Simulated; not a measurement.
# Re(0001) / 1 × (1 Ru(0001), 1 Re(0001)) / Re(0001): do interface resistances add?

Aim: resistance against the number of bilayers, first Re(0001) / 1 × (1 Ru(0001), 1 Re(0001)) / Re(0001).

Calculated with an electronic-structure code; plane-wave DFT, PBE, PAW files; ballistic transport by layer matching (Landauer), zero bias.

Report form: the programs' logs are mostly left out.

**1. The starting structure**

The cell holds 10 atoms: 9 Re and 1 Ru. Cell: a = 2.761 Å, b = 2.761 Å, c = 22.118 Å, α = 90.0°, β = 90.0°, γ = 120.0°. It derives from Re and Ru. Regions: lead, 9 atoms (9 Re); films, 1 atom (1 Ru). The structure is stacked along c, and the current runs across the ab planes.

**2. With 1 film**

The film is laid into the lead at the lead's in-plane lattice, and the cell closes on the lead's own image. The mesh across the current, 30×30, is finer than the density's, because channels open and close sharply across the zone. Energies from -1 to 1 eV in steps of 0.036 eV cover the slope of the Fermi function at 300 K, so the program can form a conductance.

input.yaml

```yaml
crystal:
  lattice:
    - [2.7608, 0.0, 0.0]
    - [-1.3804, 2.3909229348, 0.0]
    - [0.0, 0.0, 22.1183967011]
  atoms:
    - { symbol: Re, position: [0.3333333333, 0.6666666667, 0.0503901804] }
    - { symbol: Re, position: [0.6666666667, 0.3333333333, 0.1511705412] }
    - { symbol: Re, position: [0.3333333333, 0.6666666667, 0.251950902] }
    - { symbol: Re, position: [0.6666666667, 0.3333333333, 0.3527312628] }
    - { symbol: Ru, position: [0.3333333333, 0.6666666667, 0.4496098196] }
    - { symbol: Re, position: [0.6666666667, 0.3333333333, 0.5464883764] }
    - { symbol: Re, position: [0.3333333333, 0.6666666667, 0.6472687372] }
    - { symbol: Re, position: [0.6666666667, 0.3333333333, 0.748049098] }
    - { symbol: Re, position: [0.3333333333, 0.6666666667, 0.8488294588] }
    - { symbol: Re, position: [0.6666666667, 0.3333333333, 0.9496098196] }
kpoints:
  mp_grid: { grid: [16, 16, 2] }
hamiltonian:
  xc: pbe
scf:
  occupations: { method: fermi_dirac, width: 0.1 }
output:
  transmission: { leads: [[0, 2]], kmesh: [30, 30], e_range: [-1.0, 1.0], de: 0.036 }
  write_potential: true
  write_density: true
  volumetric_format: npy
  elf: true
```

Started as:

```console
$ dft run input.yaml --threads 4 --pin off --max-ram 8192MiB --backend cpu --events-out ev --progress --plain --runs-dir out
```

Elapsed: 99 s, on 4 threads of Intel Xeon 6975P-C (Granite Rapids), shared host; peak memory 0.95 GiB.

Numbers from this step:

```
free energy                                                                : -103691.6185 eV
energy at zero smearing                                                    : -103691.4900 eV
Fermi energy                                                               : 23.95 eV
cell area                                                                  : 6.601 Å²
step of the lead's potential                                               : 16.4 meV
ballistic conductance of the lead                                          : 1.51e15 S/m²
estimated errors of the lead's conductance                                 : 0, 4.8, 0.1 % (band edges, k-mesh, distance from neutral)
lead conductance per cell                                                  : 1.287 G₀
conductance of the junction                                                : 1.19e15 S/m²
junction conductance per cell                                              : 1.015 G₀
estimated errors of the junction's conductance                             : 0.3, 0, 4.7, 6.5, 0 % (energy step, band edges, k-mesh, leads' steps, distance from neutral)
area resistance that the stack adds (contact term taken off, spin by spin) : 0.1778 fΩ m²
```

Per spin. The transmission, zone mean by energy, zero at the Fermi level:

energy (eV), transmission, zone mean and a bar from the least value:
```
   -1.000       0.97 ######
   -0.928       0.99 ##########
   -0.856       1.01 #############
   -0.784       1.07 ########################
   -0.712       1.10 ##############################
   -0.676       1.06 ######################
   -0.604       1.07 #########################
   -0.568       1.10 #############################
   -0.532       1.09 ###########################
   -0.460       1.08 ##########################
   -0.388       1.05 #####################
   -0.352       1.07 ########################
   -0.316       1.06 ######################
   -0.244       1.04 ###################
   -0.172       1.05 ####################
   -0.100       1.03 ################
   -0.028       1.00 ############
    0.008       1.02 ###############
    0.080       1.02 ###############
    0.152       1.06 ######################
    0.224       1.03 #################
    0.296       0.99 ##########
    0.368       1.00 ###########
    0.440       0.98 ########
    0.512       0.99 ##########
    0.584       1.02 ###############
    0.656       0.99 ###########
    0.692       0.97 ######
    0.764       0.96 ####
    0.836       0.93 
    0.908       0.95 ##
    0.980       0.93
```

Per spin. The open channels, zone mean, lead by energy, zero at the Fermi level:

| energy (eV) | open channels, zone mean, lead |
| --- | --- |
| -1.000 | 1.40 |
| -0.928 | 1.46 |
| -0.856 | 1.65 |
| -0.784 | 1.72 |
| -0.712 | 1.64 |
| -0.676 | 1.58 |
| -0.604 | 1.55 |
| -0.532 | 1.51 |
| -0.460 | 1.50 |
| -0.388 | 1.46 |
| -0.316 | 1.40 |
| -0.244 | 1.36 |
| -0.172 | 1.36 |
| -0.100 | 1.32 |
| -0.028 | 1.29 |
| 0.008 | 1.29 |
| 0.080 | 1.29 |
| 0.152 | 1.36 |
| 0.224 | 1.34 |
| 0.296 | 1.28 |
| 0.368 | 1.31 |
| 0.440 | 1.28 |
| 0.512 | 1.30 |
| 0.584 | 1.31 |
| 0.656 | 1.33 |
| 0.692 | 1.30 |
| 0.764 | 1.26 |
| 0.836 | 1.22 |
| 0.908 | 1.24 |
| 0.980 | 1.21 |

Transmission over k1 and k2. At 0.0080 eV from the Fermi level.

Ten even steps from '0' (0.00) to '9' (2.76), each cell a mean:
```
999933333333379999933333333379
899933333333336999733333333336
444433333333333444433333333333
333333222222222233333333333333
333332100021200013333333333333
333332100121120101233333333333
333333011531002511213333333333
333333031123122321211333333333
743332021002122020013023333799
996332101212301113112001333999
999833100523102320132500133999
999933310031130220321210123389
899833331031013011220022023336
444433333212102222231013033333
333333333331212420012412033333
333333333333100211012300023333
333333333333321000323000123333
333333333333333211111111233333
333333333333333333333333333333
743333333333799943333333333999
996333333333999996333333333999
999533333333799999533333333799
```
Columns: k1 (b1) from -0.5 to 0.467; rows upwards: k2 (b2) from -0.5 to 0.467.

Open channels over k1 and k2. At 0.0080 eV from the Fermi level.

Values, 12 rows by 16 columns, each cell a mean:
```
3.00 3.00 1.27 1.00 1.00 1.00 1.05 2.23 3.00 3.00 1.27 1.00 1.00 1.00 1.05 2.23
1.40 1.40 1.05 1.00 1.00 1.00 1.00 1.00 1.40 1.40 1.05 1.00 1.00 1.00 1.00 1.00
1.00 1.00 1.00 1.00 1.00 1.43 1.76 1.09 1.00 1.00 1.00 1.00 1.00 1.00 1.00 1.00
1.00 1.00 1.00 1.11 1.48 1.43 0.93 0.91 1.43 1.37 1.05 1.00 1.00 1.00 1.00 1.00
1.83 1.03 1.00 1.21 2.09 0.60 1.15 0.80 1.11 0.87 1.87 1.12 1.00 1.00 1.72 2.20
3.00 2.31 1.11 1.00 1.27 1.21 1.09 0.43 0.71 0.68 1.25 1.47 1.00 1.00 2.20 3.00
3.00 3.00 1.27 1.00 1.00 1.37 0.83 0.69 0.60 0.55 0.80 0.99 1.32 1.00 1.05 2.23
1.40 1.40 1.05 1.00 1.00 1.21 1.87 1.09 1.21 0.63 1.09 1.28 1.96 1.00 1.00 1.00
1.00 1.00 1.00 1.00 1.00 1.00 1.00 1.00 1.43 1.45 1.81 1.55 1.00 1.00 1.00 1.00
1.00 1.00 1.00 1.00 1.00 1.00 1.00 1.00 1.00 1.08 1.20 1.04 1.00 1.00 1.00 1.00
1.83 1.03 1.00 1.00 1.00 1.00 1.72 2.20 1.83 1.03 1.00 1.00 1.00 1.00 1.72 2.20
3.00 2.31 1.11 1.00 1.00 1.00 2.20 3.00 3.00 2.31 1.11 1.00 1.00 1.00 2.20 3.00
```
Columns: k1 (b1) from -0.5 to 0.467; rows upwards: k2 (b2) from -0.5 to 0.467.

Electrostatic potential energy in the ca plane at fractional y = 0.667, with atoms of Re and Ru within 0.2 Å of it. With pseudopotentials it is smooth inside the atoms' cores, unlike the true potential.

Ten even steps from '0' (-54 eV) to '9' (24 eV), each cell a mean:
```
99999866799999999976689999999865799999999976
99999865799999999875689999999865789999999975
76899977899876799987899977799987899976789987
22489999999632379999999731279999999732369999
00269999998410159999999400049999999510148999
00269999998410159999999400049999999510148999
22479999999632369999999720269999999732369999
66799987899876789987899976799987899876689987
```
Columns run along c (16.0 Å, from fractional 0.04 to 0.76 of the cell; values clipped at the 3rd and 97th percentile), rows up along a (2.8 Å). Atoms in or near the plane, at fractional coordinates: Re at (0.05, 0.33), Re at (0.25, 0.33), Ru at (0.45, 0.33), Re at (0.65, 0.33).

ELF in the ca plane at fractional y = 0.667, with atoms of Re and Ru within 0.2 Å of it. It is the smooth field of the valence electrons, not physical close to the nuclei.

Ten even steps from '0' (0.23) to '9' (0.69), each cell a mean:
```
21231034102221222024301100011024202221222014
22231034202222222024301110011035202222222014
33112112112123212112111123211112112123212112
99612311131389822311121378831211132289831321
86932432341796961432330584850332341595971342
76932432441795961432330573750332341595971342
99712311231399831321131388831211132389931321
34112111012024212101012123202101012124312201
```
Columns run along c (16.0 Å, from fractional 0.04 to 0.76 of the cell), rows up along a (2.8 Å). Atoms in or near the plane, at fractional coordinates: Re at (0.05, 0.33), Re at (0.25, 0.33), Ru at (0.45, 0.33), Re at (0.65, 0.33).

Valence density in the ca plane at fractional y = 0.667, with atoms of Re and Ru within 0.2 Å of it. It is the smooth field of the valence electrons, not physical close to the nuclei.

Ten even steps from '0' (0.32 × 1e0 e/Å³) to '9' (9.44 × 1e0 e/Å³), each cell a mean:
```
00000011000000000001000000000001000000000001
00000011000000000001100000000001000000000001
01000000000001000000000001000000000001000000
44200000000134300000000135310000000024310000
67410000000267520000000279720000000157620000
66410000000267520000000279720000000157620000
44200000000135310000000146410000000135310000
11000000000001000000000001000000000001000000
```
Columns run along c (16.0 Å, from fractional 0.04 to 0.76 of the cell), rows up along a (2.8 Å). Atoms in or near the plane, at fractional coordinates: Re at (0.05, 0.33), Re at (0.25, 0.33), Ru at (0.45, 0.33), Re at (0.65, 0.33).

The lead's potential steps by 16 meV from period to period, small in itself. The program estimates the junction's conductance to 4.7 % from the k-mesh, 0 % from the leads' distance from neutral and 6.5 % from their steps.

By hand: 1/G − 1/G_lead = 1/1.192 − 1/1.511 = 0.178 fΩ m² with G in 10¹⁵ S/m².

**3. With 2 films, k-mesh 16×16×1, bilayers 2**

The stack now holds 2 films; the k-mesh follows the cell, and the energies span -0.27 to 0.27 eV.

System of this step: Re(0001) / 2 × (1 Ru(0001), 1 Re(0001)) / Re(0001). The cell holds 12 atoms: 10 Re and 2 Ru. Cell: a = 2.761 Å, b = 2.761 Å, c = 26.404 Å, α = 90.0°, β = 90.0°, γ = 120.0°. It derives from Re and Ru. Regions: lead, 9 atoms (9 Re); films, 3 atoms (2 Ru and 1 Re). The structure is stacked along c, and the current runs across the ab planes.

input.yaml

```yaml
crystal:
  lattice:
    - [2.7608, 0.0, 0.0]
    - [-1.3804, 2.3909229348, 0.0]
    - [0.0, 0.0, 26.4039934021]
  atoms:
    - { symbol: Re, position: [0.3333333333, 0.6666666667, 0.0422114179] }
    - { symbol: Re, position: [0.6666666667, 0.3333333333, 0.1266342537] }
    - { symbol: Re, position: [0.3333333333, 0.6666666667, 0.2110570896] }
    - { symbol: Re, position: [0.6666666667, 0.3333333333, 0.2954799254] }
    - { symbol: Ru, position: [0.3333333333, 0.6666666667, 0.3766342537] }
    - { symbol: Re, position: [0.6666666667, 0.3333333333, 0.4577885821] }
    - { symbol: Ru, position: [0.3333333333, 0.6666666667, 0.5389429104] }
    - { symbol: Re, position: [0.6666666667, 0.3333333333, 0.6200972388] }
    - { symbol: Re, position: [0.3333333333, 0.6666666667, 0.7045200746] }
    - { symbol: Re, position: [0.6666666667, 0.3333333333, 0.7889429104] }
    - { symbol: Re, position: [0.3333333333, 0.6666666667, 0.8733657463] }
    - { symbol: Re, position: [0.6666666667, 0.3333333333, 0.9577885821] }
kpoints:
  mp_grid: { grid: [16, 16, 1] }
hamiltonian:
  xc: pbe
scf:
  occupations: { method: fermi_dirac, width: 0.1 }
output:
  transmission:
    leads: [[0, 2]]
    kmesh: [30, 30]
    e_range: [-0.27, 0.27]
    de: 0.036
  write_potential: true
  write_density: true
  volumetric_format: npy
```

Wall time 54 s (4 threads); peak memory 0.98 GiB.

Numbers from this step:

```
free energy                                                                : -120438.5251 eV
energy at zero smearing                                                    : -120438.3606 eV
Fermi energy                                                               : 23.92 eV
step of the lead's potential                                               : 16.6 meV
lead conductance per cell                                                  : 1.290 G₀
conductance of the junction                                                : 1.09e15 S/m²
junction conductance per cell                                              : 0.9245 G₀
estimated errors of the junction's conductance                             : 0.2, 0, 4.1, 6.8, 0 % (energy step, band edges, k-mesh, leads' steps, distance from neutral)
area resistance that the stack adds (contact term taken off, spin by spin) : 0.2611 fΩ m²
```

Per spin. Transmission, zone mean against energy, zero at the Fermi level:

| energy (eV) | transmission, zone mean |
| --- | --- |
| -0.270 | 0.882 |
| -0.234 | 0.879 |
| -0.198 | 0.901 |
| -0.162 | 0.926 |
| -0.126 | 0.945 |
| -0.090 | 0.936 |
| -0.054 | 0.936 |
| -0.018 | 0.912 |
| 0.018 | 0.920 |
| 0.054 | 0.927 |
| 0.090 | 0.954 |
| 0.126 | 0.952 |
| 0.162 | 0.962 |
| 0.198 | 0.967 |
| 0.234 | 0.984 |
| 0.270 | 0.965 |

The conductance of the junction is 1.1e15 S/m², 8.9 % under the 1.2e15 S/m² of the last finished run.

**4. With 4 films, k-mesh 16×16×1, bilayers 4**

The stack now holds 4 films; the k-mesh follows the cell, and the energies span -0.27 to 0.27 eV.

System of this step: Re(0001) / 4 × (1 Ru(0001), 1 Re(0001)) / Re(0001). The cell holds 16 atoms: 12 Re and 4 Ru. Cell: a = 2.761 Å, b = 2.761 Å, c = 34.975 Å, α = 90.0°, β = 90.0°, γ = 120.0°. It derives from Re and Ru. Regions: lead, 9 atoms (9 Re); films, 7 atoms (4 Ru and 3 Re). The structure is stacked along c, and the current runs across the ab planes.

input.yaml

```yaml
crystal:
  lattice:
    - [2.7608, 0.0, 0.0]
    - [-1.3804, 2.3909229348, 0.0]
    - [0.0, 0.0, 34.9751868042]
  atoms:
    - { symbol: Re, position: [0.3333333333, 0.6666666667, 0.0318668777] }
    - { symbol: Re, position: [0.6666666667, 0.3333333333, 0.0956006331] }
    - { symbol: Re, position: [0.3333333333, 0.6666666667, 0.1593343884] }
    - { symbol: Re, position: [0.6666666667, 0.3333333333, 0.2230681438] }
    - { symbol: Ru, position: [0.3333333333, 0.6666666667, 0.2843343884] }
    - { symbol: Re, position: [0.6666666667, 0.3333333333, 0.3456006331] }
    - { symbol: Ru, position: [0.3333333333, 0.6666666667, 0.4068668777] }
    - { symbol: Re, position: [0.6666666667, 0.3333333333, 0.4681331223] }
    - { symbol: Ru, position: [0.3333333333, 0.6666666667, 0.5293993669] }
    - { symbol: Re, position: [0.6666666667, 0.3333333333, 0.5906656116] }
    - { symbol: Ru, position: [0.3333333333, 0.6666666667, 0.6519318562] }
    - { symbol: Re, position: [0.6666666667, 0.3333333333, 0.7131981008] }
    - { symbol: Re, position: [0.3333333333, 0.6666666667, 0.7769318562] }
    - { symbol: Re, position: [0.6666666667, 0.3333333333, 0.8406656116] }
    - { symbol: Re, position: [0.3333333333, 0.6666666667, 0.9043993669] }
    - { symbol: Re, position: [0.6666666667, 0.3333333333, 0.9681331223] }
kpoints:
  mp_grid: { grid: [16, 16, 1] }
hamiltonian:
  xc: pbe
scf:
  occupations: { method: fermi_dirac, width: 0.1 }
output:
  transmission:
    leads: [[0, 2]]
    kmesh: [30, 30]
    e_range: [-0.27, 0.27]
    de: 0.036
  write_potential: true
  write_density: true
  volumetric_format: npy
```

The job ended after 76 s (4 threads; peak memory 1.5 GiB).

Numbers from this step:

* free energy: -153932.4044 eV
* energy at zero smearing: -153932.2064 eV
* Fermi energy: 23.90 eV
* step of the lead's potential: 18 meV
* lead conductance per cell: 1.288 G₀
* conductance of the junction: 9.79e14 S/m²
* junction conductance per cell: 0.8344 G₀
* estimated errors of the junction's conductance: 0.4, 0.1, 4.6, 9.8, 0 % (energy step, band edges, k-mesh, leads' steps, distance from neutral)
* area resistance that the stack adds (contact term taken off, spin by spin): 0.3600 fΩ m²

Per spin. Transmission, zone mean against energy, zero at the Fermi level:

| energy (eV) | transmission, zone mean |
| --- | --- |
| -0.270 | 0.795 |
| -0.234 | 0.793 |
| -0.198 | 0.810 |
| -0.162 | 0.830 |
| -0.126 | 0.843 |
| -0.090 | 0.828 |
| -0.054 | 0.845 |
| -0.018 | 0.827 |
| 0.018 | 0.836 |
| 0.054 | 0.843 |
| 0.090 | 0.867 |
| 0.126 | 0.870 |
| 0.162 | 0.879 |
| 0.198 | 0.837 |
| 0.234 | 0.830 |
| 0.270 | 0.847 |

The conductance of the junction is 9.8e14 S/m², 9.8 % under the 1.1e15 S/m² of the last finished run.

(Part 1 of 2 ends here.)

[Logs are printed without paths, hosts, clocks, repeated set-up lines and the standing remarks that a program may print on its own settings, such as how far it seeks lower states.]

[Hosts, paths, dates, database ids (printed as entryN), source tags and the programs' standing remarks are cut or masked in the printed files.]
